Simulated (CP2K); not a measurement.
**NEXAFS of thioacetone from linear-response TDDFT**

Where do the core excitations of thioacetone lie (S L₂,₃ edge), and which settings decide that?

Program: CP2K 2026.2. Level of theory: linear-response TDDFT with core-valence separation, all-electron GAPW. Results are calculated unless marked as measured.

Report form: the programs' logs are mostly left out.

### Step 1. The starting structure

Bond lengths: C1–C2 1.507 Å, C2–C3 1.507 Å, C2–S4 1.677 Å, C1–H5 1.094 Å, C1–H6 1.094 Å, C1–H7 1.094 Å, C3–H8 1.094 Å, C3–H9 1.094 Å, C3–H10 1.094 Å. Angles: C1–C2–C3 117.6°, C1–C2–S4 121.2°, C3–C2–S4 121.2°, C2–C1–H5 109.1°, C2–C1–H6 109.1°, C2–C1–H7 112.5°, H5–C1–H6 108.6°, H5–C1–H7 108.7°, H6–C1–H7 108.7°, C2–C3–H8 112.5°, C2–C3–H9 109.1°, C2–C3–H10 109.1°, H8–C3–H9 108.7°, H8–C3–H10 108.7°.

### Step 2. Relaxing the start structure

The start structure is a rough guess, built from the bonding pattern.

The input, run.inp:

```
&GLOBAL
  PROJECT mol
  RUN_TYPE GEO_OPT
  PRINT_LEVEL LOW
  PREFERRED_DIAG_LIBRARY SCALAPACK
&END GLOBAL
&MOTION
  &GEO_OPT
    OPTIMIZER BFGS
    MAX_ITER 60
    MAX_FORCE 6.0E-4
    MAX_DR 6.0E-3
    RMS_DR 3.0E-3
  &END GEO_OPT
&END MOTION
&FORCE_EVAL
  &DFT
    BASIS_SET_FILE_NAME BASIS_MOLOPT_UZH
    POTENTIAL_FILE_NAME POTENTIAL_UZH
    CHARGE 0
    &MGRID
      CUTOFF 320
      REL_CUTOFF 40
    &END MGRID
    &SCF
      EPS_SCF 1.0E-6
      MAX_SCF 60
    &END SCF
    &XC
      &XC_FUNCTIONAL PBE
      &END XC_FUNCTIONAL
    &END XC
  &END DFT
  &SUBSYS
    &CELL
      ABC 12 12 12
      PERIODIC XYZ
    &END CELL
    &TOPOLOGY
      &CENTER_COORDINATES
      &END CENTER_COORDINATES
    &END TOPOLOGY
    &COORD
      C    -1.267500   -0.167200    0.261200
      C    -0.050600    0.343300   -0.467500
      C     1.301900   -0.066500    0.057200
      S    -0.196200    1.331800   -1.813900
      H    -1.230700    0.172700    1.300600
      H    -1.257800   -1.261400    0.250600
      H    -2.201700    0.180000   -0.188900
      H     2.123700    0.349500   -0.532300
      H     1.403000    0.275900    1.091600
      H     1.375800   -1.158200    0.041500
    &END COORD
    &KIND C
      BASIS_SET TZV2P-MOLOPT-PBE-GTH-q4
      POTENTIAL GTH-PBE-q4
    &END KIND
    &KIND S
      BASIS_SET TZV2P-MOLOPT-PBE-GTH-q6
      POTENTIAL GTH-PBE-q6
    &END KIND
    &KIND H
      BASIS_SET TZV2P-MOLOPT-PBE-GTH-q1
      POTENTIAL GTH-PBE-q1
    &END KIND
  &END SUBSYS
&END FORCE_EVAL
```

Started as:

```
$ OMP_NUM_THREADS=2 cp2k.psmp -i run.inp -o run.out
```

Wall time 2 min (2 threads of Intel Xeon Platinum 8259CL at 2.50GHz (Skylake/Cascade Lake), shared host); peak memory 0.98 GiB; 3.4 min of CPU time.

The optimisation converged. Bond lengths (Å): C1–C2 1.503, C2–C3 1.504, C2–S4 1.635, C–H 1.094 to 1.103.

### Step 3. S L₂,₃ edge, PBEh(45%), aug-cc-pVDZ

One atom of each bonding pattern is excited: S4 (bonded to C).

The input, run.inp:

```
&GLOBAL
  PROJECT mol
  RUN_TYPE ENERGY
  PRINT_LEVEL LOW
  PREFERRED_DIAG_LIBRARY SCALAPACK
&END GLOBAL
&FORCE_EVAL
  &DFT
    BASIS_SET_FILE_NAME EMSL_BASIS_SETS
    POTENTIAL_FILE_NAME POTENTIAL
    AUTO_BASIS RI_XAS MEDIUM
    CHARGE 0
    &MGRID
      CUTOFF 300
      REL_CUTOFF 50
      NGRIDS 5
    &END MGRID
    &QS
      METHOD GAPW
    &END QS
    &POISSON
      PERIODIC NONE
      PSOLVER WAVELET
    &END POISSON
    &SCF
      SCF_GUESS ATOMIC
      EPS_SCF 1.0E-07
      MAX_SCF 60
    &END SCF
    &RELATIVISTIC
      METHOD ZORA
      ZORA_TYPE MP
      TRANSFORMATION ATOM
    &END RELATIVISTIC
    &XC
      &XC_FUNCTIONAL
        &HYB_GGA_XC_PBEH
          _BETA 0.45
        &END HYB_GGA_XC_PBEH
      &END XC_FUNCTIONAL
      &HF
        FRACTION 0.45
        &MEMORY
          MAX_MEMORY 3600
        &END MEMORY
      &END HF
    &END XC
    &XAS_TDP
      &DONOR_STATES
        DEFINE_EXCITED BY_INDEX
        ATOM_LIST 4
        STATE_TYPES 2p
        N_SEARCH 8
        LOCALIZE
      &END DONOR_STATES
      TAMM_DANCOFF T
      N_EXCITED 16
      EXCITATIONS RCS_SINGLET
      EXCITATIONS RCS_TRIPLET
      SOC
      GRID S 150 200
      &KERNEL
        RI_REGION 3
        &XC_FUNCTIONAL
          &HYB_GGA_XC_PBEH
            _BETA 0.45
          &END HYB_GGA_XC_PBEH
        &END XC_FUNCTIONAL
        &EXACT_EXCHANGE
          FRACTION 0.45
        &END EXACT_EXCHANGE
      &END KERNEL
    &END XAS_TDP
    &LOCALIZE
    &END LOCALIZE
  &END DFT
  &SUBSYS
    &CELL
      ABC 13 13 13
      PERIODIC NONE
    &END CELL
    &TOPOLOGY
      &CENTER_COORDINATES
      &END CENTER_COORDINATES
    &END TOPOLOGY
    &COORD
      C    -1.251242   -0.161725    0.251518
      C    -0.053561    0.361066   -0.491656
      C     1.283847   -0.061340    0.051072
      S    -0.195204    1.325758   -1.804119
      H    -1.214581    0.157745    1.306377
      H    -1.241650   -1.264142    0.266078
      H    -2.184815    0.187145   -0.199770
      H     2.104736    0.356030   -0.539694
      H     1.389474    0.260571    1.100395
      H     1.362997   -1.161108    0.059799
    &END COORD
    &KIND C
      BASIS_SET aug-cc-pVDZ
      POTENTIAL ALL
    &END KIND
    &KIND S
      BASIS_SET aug-cc-pVDZ
      POTENTIAL ALL
    &END KIND
    &KIND H
      BASIS_SET aug-cc-pVDZ
      POTENTIAL ALL
    &END KIND
  &END SUBSYS
&END FORCE_EVAL
```

Run time: 89 s. Hardware: 2 threads; peak memory 1.5 GiB; 2.5 min of CPU time.

150 basis functions. The leading line of an atom is its first one with 35 % of the strongest within 2.5 eV of its lowest line over the strength cut. The first lines with a strength over 0.0003, states within 0.01 eV together:

| atom | energy (eV) | states | strength, one atom |
| --- | --- | --- | --- |
| S4 (bonded to C) | 160.57 | 1 | 0.0004 |
|  | 161.65 | 1 | 0.0004 |
|  | 161.98 | 1 | 0.0004 |
|  | 164.87 | 1 | 0.0015 |
|  | 164.94 | 4 | 0.0034 |
|  | 164.97 | 1 | 0.0004 |
|  | 165.00 | 1 | 0.0028 |

Broadened with Gaussians of full width 0.5 eV, alike atoms added (oscillator strength per eV; rows of zeros left out):

| E (eV) | sum |
| --- | --- |
| 160.50 | 0.001 |
| 160.75 | 0.001 |
| 161.50 | 0.001 |
| 161.75 | 0.001 |
| 162.00 | 0.001 |
| 164.50 | 0.002 |
| 164.75 | 0.010 |
| 165.00 | 0.017 |
| 165.25 | 0.009 |
| 165.50 | 0.002 |
| 165.75 | 0.005 |
| 166.00 | 0.013 |
| 166.25 | 0.011 |
| 166.50 | 0.004 |
| 166.75 | 0.002 |
| 167.00 | 0.003 |
| 167.25 | 0.003 |
| 167.50 | 0.003 |
| 167.75 | 0.005 |
| 168.00 | 0.007 |
| 168.25 | 0.006 |
| 168.50 | 0.005 |
| 168.75 | 0.003 |
| 169.00 | 0.004 |
| 169.25 | 0.004 |
| 169.50 | 0.002 |

### Step 4. GW2X correction, S L₂,₃ edge

Changed: GW2X switched on. The orbitals of the earlier run with this functional and basis are copied in, so most of the SCF is skipped.

run.inp, as its differences from that of step 3:

```diff
@@ -25,3 +25,3 @@
     &SCF
-      SCF_GUESS ATOMIC
+      SCF_GUESS RESTART
       EPS_SCF 1.0E-07
@@ -72,2 +72,4 @@
       &END KERNEL
+      &GW2X
+      &END GW2X
     &END XAS_TDP
```

Wall time 32 s (2 threads); peak memory 1.5 GiB.

The closing ENERGY line (-516.212 Ha) differs from the SCF total energy (-517.477 Ha); it is printed after the GW2X step and isn't used here.

The lowest line over the strength cut lies at 163.76 eV, against 160.57 eV (PBEh(45%), aug-cc-pVDZ).

Core ionisation energies at this level: S4 169.84/169.88/171.03 eV; the 2p½ level lies 1.17 eV above the 2p3/2 pair.

### Step 5. Another functional, S L₂,₃ edge

Changed: functional from PBEh(45%) to PBE0.

run.inp, as its differences from that of step 3:

```diff
@@ -37,3 +37,2 @@
         &HYB_GGA_XC_PBEH
-          _BETA 0.45
         &END HYB_GGA_XC_PBEH
@@ -41,3 +40,3 @@
       &HF
-        FRACTION 0.45
+        FRACTION 0.25
         &MEMORY
@@ -65,3 +64,2 @@
           &HYB_GGA_XC_PBEH
-            _BETA 0.45
           &END HYB_GGA_XC_PBEH
@@ -69,3 +67,3 @@
         &EXACT_EXCHANGE
-          FRACTION 0.45
+          FRACTION 0.25
         &END EXACT_EXCHANGE
```

Elapsed: 87 s, on 2 threads; peak memory 1.5 GiB; 2.4 min of CPU time.

The lowest line over the strength cut lies at 156.73 eV, against 160.57 eV (PBEh(45%), aug-cc-pVDZ).

### Step 6. Another basis, S L₂,₃ edge

Changed: basis from aug-cc-pVDZ to 6-31G*.

run.inp, as its differences from that of step 3:

```diff
@@ -98,3 +98,3 @@
     &KIND C
-      BASIS_SET aug-cc-pVDZ
+      BASIS_SET 6-31G*
       POTENTIAL ALL
@@ -102,3 +102,3 @@
     &KIND S
-      BASIS_SET aug-cc-pVDZ
+      BASIS_SET 6-31G*
       POTENTIAL ALL
@@ -106,3 +106,3 @@
     &KIND H
-      BASIS_SET aug-cc-pVDZ
+      BASIS_SET 6-31G*
       POTENTIAL ALL
```

The job ended after 58 s (2 threads; peak memory 1.2 GiB).

The lowest line over the strength cut lies at 160.22 eV, against 160.57 eV (PBEh(45%), aug-cc-pVDZ).

| atom | energy (eV) | states | strength, one atom |
| --- | --- | --- | --- |
| S4 (bonded to C) | 160.22 | 1 | 0.0005 |
|  | 161.30 | 1 | 0.0005 |
|  | 161.62 | 1 | 0.0005 |
|  | 164.59 | 1 | 0.0014 |

### Step 7. Another input, S L₂,₃ edge

In this try the input is made faulty on purpose, to show what that does.

run.inp, as its differences from that of step 3:

```diff
@@ -78,3 +78,3 @@
     &CELL
-      ABC 13 13 13
+      ABC 7 7 7
       PERIODIC NONE
```

Wall time 41 s (2 threads); peak memory 0.95 GiB; 72 s of CPU time.

The input has a fault: the box is far too small for the diffuse states. The lowest line over the strength cut lies at 160.58 eV, against 160.57 eV (PBEh(45%), aug-cc-pVDZ).

| atom | energy (eV) | states | strength, one atom |
| --- | --- | --- | --- |
| S4 (bonded to C) | 160.58 | 1 | 0.0004 |
|  | 161.67 | 1 | 0.0004 |
|  | 161.99 | 1 | 0.0004 |
|  | 164.44 | 1 | 0.0024 |

### Step 8. The S L₂,₃ edge level by level

| level | exact exchange (%) | S4 (eV) |
| --- | --- | --- |
| PBE0 | 25 | 156.8 |
| PBEh(45%) | 45 | 160.6 |
| PBEh(45%) + GW2X | 45 | 163.9 |

First maxima of the broadened partial spectra.

### Step 9. Summary of results

- S L₂,₃ edge, leading lines, PBEh(45%) + GW2X: S4 163.76 eV

**Reading.** Lines are vertical, at one geometry, with no vibrational structure. GW2X ionisation energies and lines can be off by 1 to 2 eV either way, and a good line position may hide errors that cancel. Rydberg lines, and the discretised continuum above threshold, depend on the basis and the box.

[Logs are printed without paths, hosts, clocks, repeated set-up lines and the standing remarks that a program may print on its own settings, such as how far it seeks lower states.]

[Hosts, paths, dates, database ids (printed as entryN), source tags and the programs' standing remarks are cut or masked in the printed files.]
